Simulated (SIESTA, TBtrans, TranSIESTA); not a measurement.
# Transport through 7 atomic layers of Ge(001), Ge-terminated, between Pt(100) leads (relaxed at zero bias, lead layers held), part 2 of 2

A study of how the conductance of 7 atomic layers of Ge(001), Ge-terminated, between Pt(100) leads (relaxed at zero bias, lead layers held) changes with the level of theory. The current runs along the third cell vector; the first and last atoms are layers of the leads.

SIESTA 5.4.2, TranSIESTA 5.4.2 and TBtrans 5.4.2; PBE, numerical atomic orbitals (DZP), PseudoDojo norm-conserving files converted to PSML; other levels are named step by step (the session's first sound run).

So far, transmission at the Fermi level: step 5 (T(E) at 0 V) 0.357; step 7 (case periodic cell) 0.357. Also open channels of the lead: step 5 4.12.

### 8. The junction at zero bias, case basis SZP, periodic cell

This step: PBE, numerical atomic orbitals (SZP), PseudoDojo norm-conserving files converted to PSML; periodic run of the junction (SIESTA 5.4.2).

Changed here: basis SZP, periodic cell. A smaller basis is cheaper as a rule and a larger one more complete; the conductance shows what that is worth. The electrode was run again at this level first.

DEV.fdf reads:

```
SystemLabel DEV
NumberOfAtoms 33
NumberOfSpecies 2
%block ChemicalSpeciesLabel
  1 78 Pt
  2 32 Ge
%endblock ChemicalSpeciesLabel
LatticeConstant 1.0 Ang
%block LatticeVectors
  3.970000 0.000000 0.000000
  0.000000 3.970000 0.000000
  0.000000 0.000000 36.137542
%endblock LatticeVectors
AtomicCoordinatesFormat Ang
%block AtomicCoordinatesAndAtomicSpecies
  0.000000 0.000000 0.992500 1
  1.985000 1.985000 0.992500 1
  1.985000 0.000000 2.977500 1
  0.000000 1.985000 2.977500 1
  0.000000 0.000000 4.962500 1
  1.985000 1.985000 4.962500 1
  1.985000 0.000000 6.947500 1
  0.000000 1.985000 6.947500 1
  0.000000 -0.000000 8.931883 1
  1.985000 1.985000 8.908523 1
  1.985000 0.000000 10.859927 1
  -0.000000 1.985000 10.994903 1
  -0.000000 0.000000 12.531996 2
  1.985000 0.000000 14.154321 2
  1.985000 1.985000 15.609404 2
  0.000000 1.985000 17.076388 2
  -0.000000 0.000000 18.543754 2
  1.985000 0.000000 19.999894 2
  1.985000 1.985000 21.621156 2
  1.985000 0.000000 23.294301 1
  -0.000000 1.985000 23.158538 1
  -0.000000 -0.000000 25.250495 1
  1.985000 1.985000 25.224320 1
  1.985000 -0.000000 27.202229 1
  -0.000000 1.985000 27.228468 1
  0.000000 0.000000 29.190042 1
  1.985000 1.985000 29.190042 1
  1.985000 0.000000 31.175042 1
  0.000000 1.985000 31.175042 1
  0.000000 0.000000 33.160042 1
  1.985000 1.985000 33.160042 1
  1.985000 0.000000 35.145042 1
  0.000000 1.985000 35.145042 1
%endblock AtomicCoordinatesAndAtomicSpecies
XC.Functional GGA
XC.Authors PBE
PAO.BasisSize SZP
PAO.EnergyShift 0.01 Ry
PAO.SplitNorm 0.15
Mesh.Cutoff 300 Ry
ElectronicTemperature 300 K
Spin non-polarized
MaxSCFIterations 200
SCF.MustConverge true
SCF.DM.Tolerance 0.0001
SCF.H.Tolerance 0.001 eV
SCF.Mixer.Method Pulay
SCF.Mixer.Weight 0.05
SCF.Mixer.History 10
WriteMullikenPop 1
%block kgrid.MonkhorstPack
  8 0 0 0.0
  0 8 0 0.0
  0 0 2 0.0
%endblock kgrid.MonkhorstPack
%block TS.Elecs
  Left
  Right
%endblock TS.Elecs
%block TS.Elec.Left
  HS ELEC.TSHS
  DM-init bulk
  chemical-potential Left
  semi-inf-direction -A3
  electrode-position 1
  bulk true
  Eta 0.0001 eV
  Out-of-core true
  tbt.Out-of-core false
%endblock TS.Elec.Left
%block TS.Elec.Right
  HS ELEC.TSHS
  DM-init bulk
  chemical-potential Right
  semi-inf-direction +A3
  electrode-position end -1
  bulk true
  Eta 0.0001 eV
  Out-of-core true
  tbt.Out-of-core false
%endblock TS.Elec.Right
%block TS.ChemPots
  Left
  Right
%endblock TS.ChemPots
%block TS.ChemPot.Left
  mu V/2
  contour.eq
    begin
      C-Left
      T-Left
    end
%endblock TS.ChemPot.Left
%block TS.Contour.C-Left
  part circle
  from -120.0 eV + V/2 to -10 kT + V/2
  points 40
  method g-legendre
%endblock TS.Contour.C-Left
%block TS.Contour.T-Left
  part tail
  from prev to inf
  points 10
  method g-fermi
%endblock TS.Contour.T-Left
%block TS.ChemPot.Right
  mu -V/2
  contour.eq
    begin
      C-Right
      T-Right
    end
%endblock TS.ChemPot.Right
%block TS.Contour.C-Right
  part circle
  from -120.0 eV - V/2 to -10 kT - V/2
  points 40
  method g-legendre
%endblock TS.Contour.C-Right
%block TS.Contour.T-Right
  part tail
  from prev to inf
  points 10
  method g-fermi
%endblock TS.Contour.T-Right
TS.Elecs.Neglect.Principal true
TS.Contours.Eq.Pole 2.5 eV
%block TS.Contours.nEq
  neq
%endblock TS.Contours.nEq
%block TS.Contour.nEq.neq
  part line
  from -|V|/2 - 5 kT to |V|/2 + 5 kT
  delta 0.02 eV
  method mid-rule
%endblock TS.Contour.nEq.neq
Diag.ParallelOverK true
SaveElectrostaticPotential true
DM.UseSaveDM true
SolutionMethod diagon
TS.HS.Save true
```

Command:

```sh
OMP_NUM_THREADS=1 mpirun -n 4 siesta DEV.fdf > szp.scf0.out
```

It took 5 min on 4 MPI ranks of Arm Neoverse V1, shared host; peak memory 1.2 GiB.

Counted from each run's Fermi level, the end layer's on-site energies lie 0.0051 eV from those of the bulk electrode, a small step on average. The largest force on an atom between the electrode layers is 0.42 eV/Å.

### 9. Transmission at zero bias, case basis SZP, periodic cell

This step: PBE, numerical atomic orbitals (SZP), PseudoDojo norm-conserving files converted to PSML; Hamiltonian of the periodic cell between leads' self-energies (TBtrans 5.4.2).

TBT.fdf reads:

```
TS.Voltage 0 eV
TBT.HS DEV.TSHS
%block TBT.k
  14 0 0 0.0
  0 14 0 0.0
  0 0 1 0.0
%endblock TBT.k
%block TBT.Contour.line
  from -0.62 eV to 0.62 eV
  delta 0.04 eV
  method mid-rule
%endblock TBT.Contour.line
TBT.T.Bulk true
TBT.DOS.Gf true
TBT.T.Eig 0
TBT.Elecs.Eta 0.0001 eV
%include DEV.fdf
```

Command:

```sh
OMP_NUM_THREADS=1 mpirun -n 4 tbtrans TBT.fdf > szp.tbt0.out
```

The job ended after 1.9 min (4 MPI ranks; peak memory 0.21 GiB).

One spin. Table of transmission by energy, zero at the Fermi level:

energy (eV), transmission and a bar from the least value:
```
   -0.600      0.424 ####################
   -0.560      0.462 #########################
   -0.520      0.509 ##############################
   -0.480      0.461 #########################
   -0.440      0.443 #######################
   -0.400      0.476 ##########################
   -0.360      0.485 ###########################
   -0.320      0.508 ##############################
   -0.280      0.487 ############################
   -0.240      0.456 ########################
   -0.200      0.444 #######################
   -0.160      0.436 ######################
   -0.120      0.410 ###################
   -0.080      0.375 ###############
   -0.040      0.345 ############
    0.000      0.345 ############
    0.040      0.335 ##########
    0.080      0.334 ##########
    0.120      0.327 #########
    0.160      0.318 ########
    0.200      0.299 ######
    0.240      0.295 ######
    0.280      0.273 ###
    0.320      0.268 ###
    0.360      0.246 
    0.400      0.243 
    0.440      0.249 #
    0.480      0.259 ##
    0.520      0.271 ###
    0.560      0.262 ##
    0.600      0.249 #
```

The conductance is 0.345 G0, 3.0 % under that of the case PBE, DZP. Per area that is a resistance of 0.00589 Ω µm², or 5.39 fΩ m² once the contact resistance of the lead's 4.110 channels (thermal mean) is taken off.

### 10. Self-consistent junction, 0 V, case functional LDA, periodic cell

This step: LDA, numerical atomic orbitals (DZP), PseudoDojo norm-conserving files converted to PSML; periodic run of the junction (SIESTA 5.4.2).

Changed here: functional LDA, periodic cell. The functional moves the levels of the channel against the Fermi level. The electrode was run again at this level first.

Edit DEV.fdf of step 8 so:

```diff
@@ -49,5 +49,5 @@
 %endblock AtomicCoordinatesAndAtomicSpecies
-XC.Functional GGA
-XC.Authors PBE
-PAO.BasisSize SZP
+XC.Functional LDA
+XC.Authors PW92
+PAO.BasisSize DZP
 PAO.EnergyShift 0.01 Ry
```

Command:

```sh
OMP_NUM_THREADS=1 mpirun -n 4 siesta DEV.fdf > lda.scf0.out
```

Elapsed: 12 min, on 4 MPI ranks; peak memory 1.4 GiB.

Counted from each run's Fermi level, the end layer's on-site energies lie 0.0038 eV from those of the bulk electrode, a small step on average. The largest force on an atom between the electrode layers is 0.36 eV/Å.

### 11. Transmission at zero bias, case functional LDA, periodic cell

This step: LDA, numerical atomic orbitals (DZP), PseudoDojo norm-conserving files converted to PSML; Hamiltonian of the periodic cell between leads' self-energies (TBtrans 5.4.2).

TBT.fdf is that of step 9.

Command:

```sh
OMP_NUM_THREADS=1 mpirun -n 4 tbtrans TBT.fdf > lda.tbt0.out
```

Run time: 5.9 min. Hardware: 4 MPI ranks; peak memory 0.23 GiB.

One spin. Table of transmission by energy, zero at the Fermi level:

energy (eV), transmission and a bar from the least value:
```
   -0.600      0.428 ###################
   -0.560      0.476 #########################
   -0.520      0.521 ##############################
   -0.480      0.463 #######################
   -0.440      0.478 #########################
   -0.400      0.504 ############################
   -0.360      0.514 #############################
   -0.320      0.512 #############################
   -0.280      0.514 #############################
   -0.240      0.467 ########################
   -0.200      0.471 ########################
   -0.160      0.455 ######################
   -0.120      0.435 ####################
   -0.080      0.405 #################
   -0.040      0.372 #############
    0.000      0.365 ############
    0.040      0.364 ############
    0.080      0.357 ###########
    0.120      0.356 ###########
    0.160      0.349 ##########
    0.200      0.327 ########
    0.240      0.316 ######
    0.280      0.302 #####
    0.320      0.289 ###
    0.360      0.262 
    0.400      0.273 #
    0.440      0.276 ##
    0.480      0.278 ##
    0.520      0.291 ###
    0.560      0.288 ###
    0.600      0.286 ###
```

The conductance is 0.370 G0, 3.9 % over that of the case PBE, DZP. Per area that is a resistance of 0.00550 Ω µm², or 5.01 fΩ m² once the contact resistance of the lead's 4.223 channels (thermal mean) is taken off.

### 12. The junction at zero bias

This step: PBE, numerical atomic orbitals (DZP), PseudoDojo norm-conserving files converted to PSML; periodic run of the junction (SIESTA 5.4.2).

 The transverse mesh named in this case acts in the transmission step alone.

Edit DEV.fdf of step 10 so:

```diff
@@ -49,4 +49,4 @@
 %endblock AtomicCoordinatesAndAtomicSpecies
-XC.Functional LDA
-XC.Authors PW92
+XC.Functional GGA
+XC.Authors PBE
 PAO.BasisSize DZP
```

Command:

```sh
OMP_NUM_THREADS=1 mpirun -n 4 siesta DEV.fdf > dense.scf0.out
```

Wall time 12 min (4 MPI ranks); peak memory 1.4 GiB.

Counted from each run's Fermi level, the end layer's on-site energies lie 0.0037 eV from those of the bulk electrode, a small step on average.

### 13. Transmission at zero bias

This step: PBE, numerical atomic orbitals (DZP), PseudoDojo norm-conserving files converted to PSML; Hamiltonian of the periodic cell between leads' self-energies (TBtrans 5.4.2).

Edit TBT.fdf of step 11 so:

```diff
@@ -3,4 +3,4 @@
 %block TBT.k
-  14 0 0 0.0
-  0 14 0 0.0
+  28 0 0 0.0
+  0 28 0 0.0
   0 0 1 0.0
```

Command:

```sh
OMP_NUM_THREADS=1 mpirun -n 4 tbtrans TBT.fdf > dense.tbt0.out
```

It took 23 min on 4 MPI ranks; peak memory 0.24 GiB.

One spin. The transmission by energy, zero at the Fermi level:

```
energy (eV)  transmission
     -0.600         0.460
     -0.560         0.474
     -0.480         0.475
     -0.440         0.494
     -0.400         0.502
     -0.360         0.502
     -0.320         0.487
     -0.240         0.444
     -0.200         0.438
     -0.160         0.419
     -0.080         0.371
     -0.040         0.361
      0.000         0.344
      0.040         0.335
      0.080         0.330
      0.160         0.315
      0.200         0.321
      0.240         0.317
      0.320         0.309
      0.360         0.292
      0.440         0.254
      0.480         0.280
      0.560         0.266
      0.600         0.273
```

The conductance is 0.348 G0, 2.3 % under that of the case PBE, DZP. Per area that is a resistance of 0.00585 Ω µm², or 5.36 fΩ m² once the contact resistance of the lead's 4.155 channels (thermal mean) is taken off.

### 14. Levels compared

This step: transmission of one junction over levels of basis, functional and code, with cost (SIESTA post-processed).

The levels are set side by side. They share one geometry, unless a row names other leads, so they differ by the settings that each row names.

Times from shared hosts. Ladder, by row:

```
                                 level  program  T at E_F, sum over listed spins  conductance (G0)  r.m.s. of T(E) from the first row  core-minutes, all zero-bias steps
                              PBE, DZP  TBtrans                           0.3569            0.3562                                  0                              93.91
                         periodic cell  TBtrans                           0.3571             0.356                           0.002426                              70.23
              basis SZP, periodic cell  TBtrans                           0.3454            0.3454                            0.01132                              28.45
         functional LDA, periodic cell  TBtrans                            0.365            0.3702                            0.01611                               73.9
periodic cell, transverse k mesh 28×28  TBtrans                           0.3442            0.3478                             0.0227                              138.2
```

1e-10 stands for smaller values and for energies where a level's lead has no channel. The transmission by energy, zero at the Fermi level:

```
energy (eV)  PBE, DZP  periodic cell  basis SZP, periodic cell  functional LDA, periodic cell  periodic cell, transverse k mesh …
     -0.600     0.420          0.425                     0.424                          0.428                               0.460
     -0.520     0.500          0.505                     0.509                          0.521                               0.487
     -0.480     0.448          0.449                     0.461                          0.463                               0.475
     -0.440     0.456          0.460                     0.443                          0.478                               0.494
     -0.360     0.498          0.499                     0.485                          0.514                               0.502
     -0.320     0.523          0.522                     0.508                          0.512                               0.487
     -0.280     0.504          0.501                     0.487                          0.514                               0.464
     -0.240     0.475          0.474                     0.456                          0.467                               0.444
     -0.200     0.455          0.454                     0.444                          0.471                               0.438
     -0.120     0.421          0.420                     0.410                          0.435                               0.401
     -0.040     0.356          0.355                     0.345                          0.372                               0.361
      0.000     0.357          0.357                     0.345                          0.365                               0.344
      0.040     0.346          0.347                     0.335                          0.364                               0.335
      0.120     0.337          0.337                     0.327                          0.356                               0.329
      0.200     0.310          0.311                     0.299                          0.327                               0.321
      0.240     0.302          0.301                     0.295                          0.316                               0.317
      0.280     0.286          0.285                     0.273                          0.302                               0.317
      0.360     0.251          0.254                     0.246                          0.262                               0.292
      0.440     0.258          0.258                     0.249                          0.276                               0.254
      0.480     0.270          0.271                     0.259                          0.278                               0.280
      0.520     0.266          0.267                     0.271                          0.291                               0.269
      0.600     0.267          0.267                     0.249                          0.286                               0.273
```

### 15. Results

| Item | Value |
| --- | --- |
| conductance, PBE, DZP | 0.356 G₀ |
| conductance, periodic cell | 0.356 G₀ |
| conductance, basis SZP, periodic cell | 0.345 G₀ |
| conductance, functional LDA, periodic cell | 0.370 G₀ |
| conductance, periodic cell, transverse k mesh 28×28 | 0.348 G₀ |
| largest force component left on a free atom in the relaxation shown, at its settings | 0.0659 eV/Å |

The conductance is 0.356 G0 by PBE, DZP and spans 0.345 (basis SZP, periodic cell) to 0.370 G0 (functional LDA, periodic cell) over the 5 levels of the ladder counted here; side tests aren't counted. So the choice hardly matters here. In the case PBE, DZP the junction passes 8.7 % of what the lead's channels allow. Among rungs that give a conductance the cost spans 28 to 138 core-minutes on shared hosts, where costs within about 30 % count as alike and the number of cycles enters too; among the ladder's rungs the cheapest within 10 % of the conductance by PBE, DZP is basis SZP, periodic cell, a match at the Fermi level that need not hold over the whole curve. T(E) is not on one transverse mesh throughout (14×14 and 28×28), so differences between cases hold the meshes' errors too. TranSIESTA warns that the electrodes have fewer than the 20 k-points along the current that it recommends. The first level has open boundaries; rungs on a periodic cell are best compared with each other, since against an open run the change of boundary enters too. The barrier is strained to the lead's lattice, with one termination and registry; semilocal functionals give it too small a gap. Spin-orbit coupling is left out. Of the session's 17 records, 4 are not shown: repeated electrode runs and relaxations, cycles of the same form as earlier ones, some side tests of settings, or summaries that rest on unsound runs.

[Logs are printed without paths, hosts, clocks, repeated set-up lines and the standing remarks that a program may print on its own settings, such as how far it seeks lower states.]

[Hosts, paths, dates, database ids (printed as entryN), source tags and the programs' standing remarks are cut or masked in the printed files.]
